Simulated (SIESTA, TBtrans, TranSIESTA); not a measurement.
# 11 atomic layers of GaAs(001), As-terminated, between Pt(100) leads (relaxed at zero bias, lead layers held): electron transport, part 3 of 4

Which level of theory is enough for the transmission of 11 atomic layers of GaAs(001), As-terminated, between Pt(100) leads (relaxed at zero bias, lead layers held)? The current runs along the third cell vector; the first and last atoms are layers of the leads.

SIESTA 5.4.2, TranSIESTA 5.4.2 and TBtrans 5.4.2; PBE, numerical atomic orbitals (DZP), PseudoDojo norm-conserving files converted to PSML; other levels are named step by step (the session's first sound run).

So far, conductance (G₀): step 5 (transmission at zero bias) 0.0633. Also open channels of the lead: step 5 4.12.

## 7. Transmission at zero bias, case periodic cell

This step: PBE, numerical atomic orbitals (DZP), PseudoDojo norm-conserving files converted to PSML; Hamiltonian of the periodic cell between leads' self-energies (TBtrans 5.4.2).

Contents of TBT.fdf:

```
TS.Voltage 0 eV
TBT.HS DEV.TSHS
%block TBT.k
  14 0 0 0.0
  0 14 0 0.0
  0 0 1 0.0
%endblock TBT.k
%block TBT.Contour.line
  from -0.62 eV to 0.62 eV
  delta 0.04 eV
  method mid-rule
%endblock TBT.Contour.line
TBT.T.Bulk true
TBT.DOS.Gf true
TBT.T.Eig 0
TBT.Elecs.Eta 0.0001 eV
%include DEV.fdf
```

The run is started by

```sh
OMP_NUM_THREADS=1 mpirun -n 4 tbtrans TBT.fdf > periodic.tbt0.out
```

Output:

```text
[set-up: chosen lines alone; mixer, timer, moment and ruler lines and repeats of a warning are left out throughout]
                           *  WELCOME TO TBtrans  *
reinit: Reading from file TBT.fdf
reinit: System Label: DEV
tbt: Number of transport k-points = 100
tbt: Electronic temperature (reference)             =  300.0000 K
tbt: No applied bias
tbt:           >> Electrodes <<
tbt: >> Left
tbt:   Chemical shift                               =    0.000000 eV
tbt:   Electronic temperature                       =  300.000000 K
[...]
tbt:   Electronic temperature                       =  300.000000 K
tbt:   Electrode self-energy imaginary Eta          =  0.1000E-03 eV
ts:              >> TBtrans contour <<
 Left principal cell is perfect!
 Right principal cell is perfect!
Region (21): [A]-device
  [ 9 -- 29 ]
  [ 1 -- 8 ]
  [ 9 -- 14 ]
  [ 30 -- 37 ]
  [ 23 -- 29 ]
Region (4): [TRI] device region
tbt: [memory] sum of electrode and sparse: 15.511 MB
tbt: Estimated file size of DEV.TBT.nc: 8.229 MB
[...]
Currents (ensure entire Fermi function window):
Left -> Right, V [V] / I [A]:  0.00000     V /  0.00000     A
Left -> Right, V [V] / P [W]:  0.00000     V /  0.00000     W
```

It took 5.2 min on 4 MPI ranks of Arm Neoverse V1, shared host; peak memory 0.24 GiB.

One spin. The transmission by energy, zero at the Fermi level:

```tsv
energy (eV)	transmission
-0.600	0.0363
-0.560	0.0366
-0.480	0.0372
-0.440	0.0440
-0.360	0.0439
-0.320	0.0455
-0.240	0.0757
-0.200	0.0533
-0.160	0.0492
-0.080	0.0550
-0.040	0.0521
0.000	0.0717
0.040	0.0585
0.080	0.0643
0.160	0.0888
0.200	0.0732
0.240	0.0680
0.320	0.0928
0.360	0.0550
0.440	0.0602
0.480	0.0658
0.560	0.0794
0.600	0.0904
```

The conductance is 0.0619 G0, 2.3 % under that of the case PBE, DZP. That is a thermal mean; T at the Fermi level itself gives 0.0717 G0, and T(E) is not smooth near it. Per area that is a resistance of 0.0329 Ω µm².

## 8. Self-consistent junction, 0 V, case basis SZP, periodic cell

This step: PBE, numerical atomic orbitals (SZP), PseudoDojo norm-conserving files converted to PSML; periodic run of the junction (SIESTA 5.4.2).

Changed here: basis SZP, periodic cell. A smaller basis is cheaper as a rule and a larger one more complete; the conductance shows what that is worth. The electrode was run again at this level first.

Contents of DEV.fdf:

```
SystemLabel DEV
NumberOfAtoms 37
NumberOfSpecies 3
%block ChemicalSpeciesLabel
  1 78 Pt
  2 33 As
  3 31 Ga
%endblock ChemicalSpeciesLabel
LatticeConstant 1.0 Ang
%block LatticeVectors
  3.970000 0.000000 0.000000
  0.000000 3.970000 0.000000
  0.000000 0.000000 41.950646
%endblock LatticeVectors
AtomicCoordinatesFormat Ang
%block AtomicCoordinatesAndAtomicSpecies
  0.000000 0.000000 0.992500 1
  1.985000 1.985000 0.992500 1
  1.985000 0.000000 2.977500 1
  0.000000 1.985000 2.977500 1
  0.000000 0.000000 4.962500 1
  1.985000 1.985000 4.962500 1
  1.985000 0.000000 6.947500 1
  0.000000 1.985000 6.947500 1
  -0.000000 -0.000000 8.948278 1
  1.985000 1.985000 8.887004 1
  1.985000 -0.000000 10.824431 1
  -0.000000 1.985000 11.021193 1
  0.000000 0.000000 12.560031 2
  1.985000 0.000000 14.147209 3
  1.985000 1.985000 15.603367 2
  0.000000 1.985000 17.070634 3
  -0.000000 -0.000000 18.523638 2
  1.985000 -0.000000 19.983209 3
  1.985000 1.985000 21.442776 2
  0.000000 1.985000 22.895649 3
  0.000000 0.000000 24.362992 2
  1.985000 -0.000000 25.819160 3
  1.985000 1.985000 27.406868 2
  1.985000 0.000000 29.146365 1
  -0.000000 1.985000 28.946256 1
  -0.000000 -0.000000 31.086350 1
  1.985000 1.985000 31.024187 1
  1.985000 -0.000000 33.015899 1
  0.000000 1.985000 33.044371 1
  0.000000 0.000000 35.003146 1
  1.985000 1.985000 35.003146 1
  1.985000 0.000000 36.988146 1
  0.000000 1.985000 36.988146 1
  0.000000 0.000000 38.973146 1
  1.985000 1.985000 38.973146 1
  1.985000 0.000000 40.958146 1
  0.000000 1.985000 40.958146 1
%endblock AtomicCoordinatesAndAtomicSpecies
XC.Functional GGA
XC.Authors PBE
PAO.BasisSize SZP
PAO.EnergyShift 0.01 Ry
PAO.SplitNorm 0.15
Mesh.Cutoff 300 Ry
ElectronicTemperature 300 K
Spin non-polarized
MaxSCFIterations 200
SCF.MustConverge true
SCF.DM.Tolerance 0.0001
SCF.H.Tolerance 0.001 eV
SCF.Mixer.Method Pulay
SCF.Mixer.Weight 0.05
SCF.Mixer.History 10
WriteMullikenPop 1
%block kgrid.MonkhorstPack
  8 0 0 0.0
  0 8 0 0.0
  0 0 2 0.0
%endblock kgrid.MonkhorstPack
%block TS.Elecs
  Left
  Right
%endblock TS.Elecs
%block TS.Elec.Left
  HS ELEC.TSHS
  DM-init bulk
  chemical-potential Left
  semi-inf-direction -A3
  electrode-position 1
  bulk true
  Eta 0.0001 eV
  Out-of-core true
  tbt.Out-of-core false
%endblock TS.Elec.Left
%block TS.Elec.Right
  HS ELEC.TSHS
  DM-init bulk
  chemical-potential Right
  semi-inf-direction +A3
  electrode-position end -1
  bulk true
  Eta 0.0001 eV
  Out-of-core true
  tbt.Out-of-core false
%endblock TS.Elec.Right
%block TS.ChemPots
  Left
  Right
%endblock TS.ChemPots
%block TS.ChemPot.Left
  mu V/2
  contour.eq
    begin
      C-Left
      T-Left
    end
%endblock TS.ChemPot.Left
%block TS.Contour.C-Left
  part circle
  from -120.0 eV + V/2 to -10 kT + V/2
  points 40
  method g-legendre
%endblock TS.Contour.C-Left
%block TS.Contour.T-Left
  part tail
  from prev to inf
  points 10
  method g-fermi
%endblock TS.Contour.T-Left
%block TS.ChemPot.Right
  mu -V/2
  contour.eq
    begin
      C-Right
      T-Right
    end
%endblock TS.ChemPot.Right
%block TS.Contour.C-Right
  part circle
  from -120.0 eV - V/2 to -10 kT - V/2
  points 40
  method g-legendre
%endblock TS.Contour.C-Right
%block TS.Contour.T-Right
  part tail
  from prev to inf
  points 10
  method g-fermi
%endblock TS.Contour.T-Right
TS.Elecs.Neglect.Principal true
TS.Contours.Eq.Pole 2.5 eV
%block TS.Contours.nEq
  neq
%endblock TS.Contours.nEq
%block TS.Contour.nEq.neq
  part line
  from -|V|/2 - 5 kT to |V|/2 + 5 kT
  delta 0.02 eV
  method mid-rule
%endblock TS.Contour.nEq.neq
Diag.ParallelOverK true
SaveElectrostaticPotential true
DM.UseSaveDM true
SolutionMethod diagon
TS.HS.Save true
```

The run is started by

```sh
OMP_NUM_THREADS=1 mpirun -n 4 siesta DEV.fdf > szp.scf0.out
```

Output:

```text
[...]
initatomlists: Number of atoms, orbitals, and projectors:     37   492  1030
siesta: k-grid: Number of k-points = 77
Attempting to read DM from file... Failed...
InitMesh: MESH = 48 x 48 x 450 = 1036800
[...]
iscf     Eharris(eV)        E_KS(eV)     FreeEng(eV)     dDmax    Ef(eV) dHmax(eV)
[...]
scf:   34  -120069.920688  -120069.920690  -120070.037672  0.000016 -2.710264  0.002049
   scf:   35  -120069.920689  -120069.920689  -120070.037673  0.000011 -2.710252  0.001127
   scf:   36  -120069.920682  -120069.920686  -120070.037673  0.000028 -2.710281  0.001334
   scf:   37  -120069.920679  -120069.920682  -120070.037673  0.000018 -2.710295  0.000891
[...]
SCF Convergence by DM+H criterion
max |DM_out - DM_in|         :     0.0000180571
max |H_out - H_in|      (eV) :     0.0008909604
SCF cycle converged after 37 iterations
siesta:         Total = -120069.920682
siesta:         Fermi =      -2.710295
Job completed
```

Elapsed: 7.1 min, on 4 MPI ranks; peak memory 1.4 GiB.

Counted from each run's Fermi level, the end layer's on-site energies lie 0.0061 eV from those of the bulk electrode, a small step on average. The largest force on an atom between the electrode layers is 0.40 eV/Å.

## 9. T(E) at 0 V, case basis SZP, periodic cell

This step: PBE, numerical atomic orbitals (SZP), PseudoDojo norm-conserving files converted to PSML; Hamiltonian of the periodic cell between leads' self-energies (TBtrans 5.4.2).

TBT.fdf is that of step 7.

The run is started by

```sh
OMP_NUM_THREADS=1 mpirun -n 4 tbtrans TBT.fdf > szp.tbt0.out
```

Output:

```text
[set-up: chosen lines alone; mixer, timer, moment and ruler lines and repeats of a warning are left out throughout]
                           *  WELCOME TO TBtrans  *
reinit: Reading from file TBT.fdf
reinit: System Label: DEV
tbt: Number of transport k-points = 100
tbt: Electronic temperature (reference)             =  300.0000 K
tbt: No applied bias
tbt:           >> Electrodes <<
tbt: >> Left
tbt:   Chemical shift                               =    0.000000 eV
tbt:   Electronic temperature                       =  300.000000 K
[...]
tbt:   Electronic temperature                       =  300.000000 K
tbt:   Electrode self-energy imaginary Eta          =  0.1000E-03 eV
ts:              >> TBtrans contour <<
 Left principal cell is perfect!
 Right principal cell is perfect!
Region (21): [A]-device
  [ 9 -- 29 ]
  [ 1 -- 8 ]
  [ 9 -- 14 ]
  [ 30 -- 37 ]
  [ 23 -- 29 ]
Region (4): [TRI] device region
tbt: [memory] sum of electrode and sparse: 9.521 MB
tbt: Estimated file size of DEV.TBT.nc: 5.863 MB
[...]
Currents (ensure entire Fermi function window):
Left -> Right, V [V] / I [A]:  0.00000     V /  0.00000     A
Left -> Right, V [V] / P [W]:  0.00000     V /  0.00000     W
```

Run time: 1.8 min. Hardware: 4 MPI ranks; peak memory 0.22 GiB.

One spin. Table of transmission by energy, zero at the Fermi level:

```tsv
energy (eV)	transmission
-0.600	0.0355
-0.560	0.0359
-0.520	0.0366
-0.480	0.0363
-0.440	0.0429
-0.400	0.0442
-0.360	0.0426
-0.320	0.0441
-0.280	0.0633
-0.240	0.0730
-0.200	0.0523
-0.160	0.0473
-0.120	0.0535
-0.080	0.0531
-0.040	0.0507
0.000	0.0717
0.040	0.0540
0.080	0.0591
0.120	0.0685
0.160	0.0843
0.200	0.0649
0.240	0.0614
0.280	0.0636
0.320	0.0836
0.360	0.0567
0.400	0.0474
0.440	0.0511
0.480	0.0553
0.520	0.0617
0.560	0.0652
0.600	0.0725
```

The conductance is 0.0598 G0, 5.6 % under that of the case PBE, DZP. That is a thermal mean; T at the Fermi level itself gives 0.0717 G0, and T(E) is not smooth near it. Per area that is a resistance of 0.0340 Ω µm².

## 10. Self-consistent junction, 0 V, case functional LDA, periodic cell

This step: LDA, numerical atomic orbitals (DZP), PseudoDojo norm-conserving files converted to PSML; periodic run of the junction (SIESTA 5.4.2).

Changed here: functional LDA, periodic cell. The functional moves the levels of the channel against the Fermi level. The electrode was run again at this level first.

Changes to DEV.fdf since step 8:

```diff
@@ -54,5 +54,5 @@
 %endblock AtomicCoordinatesAndAtomicSpecies
-XC.Functional GGA
-XC.Authors PBE
-PAO.BasisSize SZP
+XC.Functional LDA
+XC.Authors PW92
+PAO.BasisSize DZP
 PAO.EnergyShift 0.01 Ry
@@ -87,3 +87,3 @@
   Eta 0.0001 eV
-  Out-of-core true
+  Out-of-core false
   tbt.Out-of-core false
@@ -98,3 +98,3 @@
   Eta 0.0001 eV
-  Out-of-core true
+  Out-of-core false
   tbt.Out-of-core false
```

The run is started by

```sh
OMP_NUM_THREADS=1 mpirun -n 4 siesta DEV.fdf > lda.scf0.out
```

Output:

```text
[...]
initatomlists: Number of atoms, orbitals, and projectors:     37   692  1030
siesta: k-grid: Number of k-points = 77
Attempting to read DM from file... Failed...
InitMesh: MESH = 48 x 48 x 450 = 1036800
[...]
iscf     Eharris(eV)        E_KS(eV)     FreeEng(eV)     dDmax    Ef(eV) dHmax(eV)
[...]
scf:   35  -120112.528141  -120112.528151  -120112.644477  0.000051 -2.960417  0.002055
   scf:   36  -120112.528141  -120112.528146  -120112.644477  0.000025 -2.960481  0.001593
   scf:   37  -120112.528141  -120112.528143  -120112.644477  0.000021 -2.960491  0.001626
   scf:   38  -120112.528143  -120112.528143  -120112.644477  0.000034 -2.960483  0.000830
[...]
SCF Convergence by DM+H criterion
max |DM_out - DM_in|         :     0.0000340622
max |H_out - H_in|      (eV) :     0.0008299399
SCF cycle converged after 38 iterations
siesta:         Total = -120112.528143
siesta:         Fermi =      -2.960483
Job completed
```

Elapsed: 18 min, on 4 MPI ranks; peak memory 1.7 GiB.

Counted from each run's Fermi level, the end layer's on-site energies lie 0.0043 eV from those of the bulk electrode, a small step on average. The largest force on an atom between the electrode layers is 0.36 eV/Å.

## 11. T(E) at 0 V, case functional LDA, periodic cell

This step: LDA, numerical atomic orbitals (DZP), PseudoDojo norm-conserving files converted to PSML; Hamiltonian of the periodic cell between leads' self-energies (TBtrans 5.4.2).

TBT.fdf is that of step 9.

The run is started by

```sh
OMP_NUM_THREADS=1 mpirun -n 4 tbtrans TBT.fdf > lda.tbt0.out
```

Output:

```text
[set-up: chosen lines alone; mixer, timer, moment and ruler lines and repeats of a warning are left out throughout]
                           *  WELCOME TO TBtrans  *
reinit: Reading from file TBT.fdf
reinit: System Label: DEV
tbt: Number of transport k-points = 100
tbt: Electronic temperature (reference)             =  300.0000 K
tbt: No applied bias
tbt:           >> Electrodes <<
tbt: >> Left
tbt:   Chemical shift                               =    0.000000 eV
tbt:   Electronic temperature                       =  300.000000 K
[...]
tbt:   Electronic temperature                       =  300.000000 K
tbt:   Electrode self-energy imaginary Eta          =  0.1000E-03 eV
ts:              >> TBtrans contour <<
 Left principal cell is perfect!
 Right principal cell is perfect!
Region (21): [A]-device
  [ 9 -- 29 ]
  [ 1 -- 8 ]
  [ 9 -- 14 ]
  [ 30 -- 37 ]
  [ 23 -- 29 ]
Region (4): [TRI] device region
tbt: [memory] sum of electrode and sparse: 15.491 MB
tbt: Estimated file size of DEV.TBT.nc: 8.229 MB
[...]
Currents (ensure entire Fermi function window):
Left -> Right, V [V] / I [A]:  0.00000     V /  0.00000     A
Left -> Right, V [V] / P [W]:  0.00000     V /  0.00000     W
```

Wall time 5.1 min (4 MPI ranks); peak memory 0.24 GiB.

One spin. The transmission by energy, zero at the Fermi level:

```tsv
energy (eV)	transmission
-0.600	0.0440
-0.560	0.0428
-0.520	0.0451
-0.480	0.0447
-0.440	0.0528
-0.400	0.0554
-0.360	0.0542
-0.320	0.0578
-0.280	0.0760
-0.240	0.0930
-0.200	0.0671
-0.160	0.0615
-0.120	0.0675
-0.080	0.0708
-0.040	0.0682
0.000	0.0898
0.040	0.0746
0.080	0.0821
0.120	0.0932
0.160	0.106
0.200	0.0919
0.240	0.0847
0.280	0.0916
0.320	0.119
0.360	0.0676
0.400	0.0715
0.440	0.0794
0.480	0.0868
0.520	0.0939
0.560	0.104
0.600	0.115
```

The conductance is 0.0788 G0, 24 % over that of the case PBE, DZP. That is a thermal mean; T at the Fermi level itself gives 0.0898 G0, and T(E) is not smooth near it. Per area that is a resistance of 0.0258 Ω µm².

## 12. The junction at zero bias

This step: PBE, numerical atomic orbitals (DZP), PseudoDojo norm-conserving files converted to PSML; periodic run of the junction (SIESTA 5.4.2).

 The transverse mesh named in this case acts in the transmission step alone.

Changes to DEV.fdf since step 10:

```diff
@@ -54,4 +54,4 @@
 %endblock AtomicCoordinatesAndAtomicSpecies
-XC.Functional LDA
-XC.Authors PW92
+XC.Functional GGA
+XC.Authors PBE
 PAO.BasisSize DZP
```

The run is started by

```sh
OMP_NUM_THREADS=1 mpirun -n 4 siesta DEV.fdf > dense.scf0.out
```

Output:

```text
[...]
initatomlists: Number of atoms, orbitals, and projectors:     37   692  1030
siesta: k-grid: Number of k-points = 77
Attempting to read DM from file... Failed...
InitMesh: MESH = 48 x 48 x 450 = 1036800
[...]
iscf     Eharris(eV)        E_KS(eV)     FreeEng(eV)     dDmax    Ef(eV) dHmax(eV)
[...]
scf:   37  -120076.987343  -120076.987345  -120077.102035  0.000009 -2.629183  0.001341
   scf:   38  -120076.987344  -120076.987345  -120077.102035  0.000008 -2.629174  0.001259
   scf:   39  -120076.987342  -120076.987343  -120077.102035  0.000010 -2.629180  0.001371
   scf:   40  -120076.987334  -120076.987339  -120077.102035  0.000023 -2.629196  0.000632
[...]
SCF Convergence by DM+H criterion
max |DM_out - DM_in|         :     0.0000227828
max |H_out - H_in|      (eV) :     0.0006322305
SCF cycle converged after 40 iterations
siesta:         Total = -120076.987339
siesta:         Fermi =      -2.629196
Job completed
```

Wall time 19 min (4 MPI ranks); peak memory 1.7 GiB.

Counted from each run's Fermi level, the end layer's on-site energies lie 0.0042 eV from those of the bulk electrode, a small step on average.

[end of part 3 of 4]

[Logs are printed without paths, hosts, clocks, repeated set-up lines and the standing remarks that a program may print on its own settings, such as how far it seeks lower states.]

[Hosts, paths, dates, database ids (printed as entryN), source tags and the programs' standing remarks are cut or masked in the printed files.]

[The hand estimate by Mott's formula is printed only where it lies within 25 % of the full integral.]
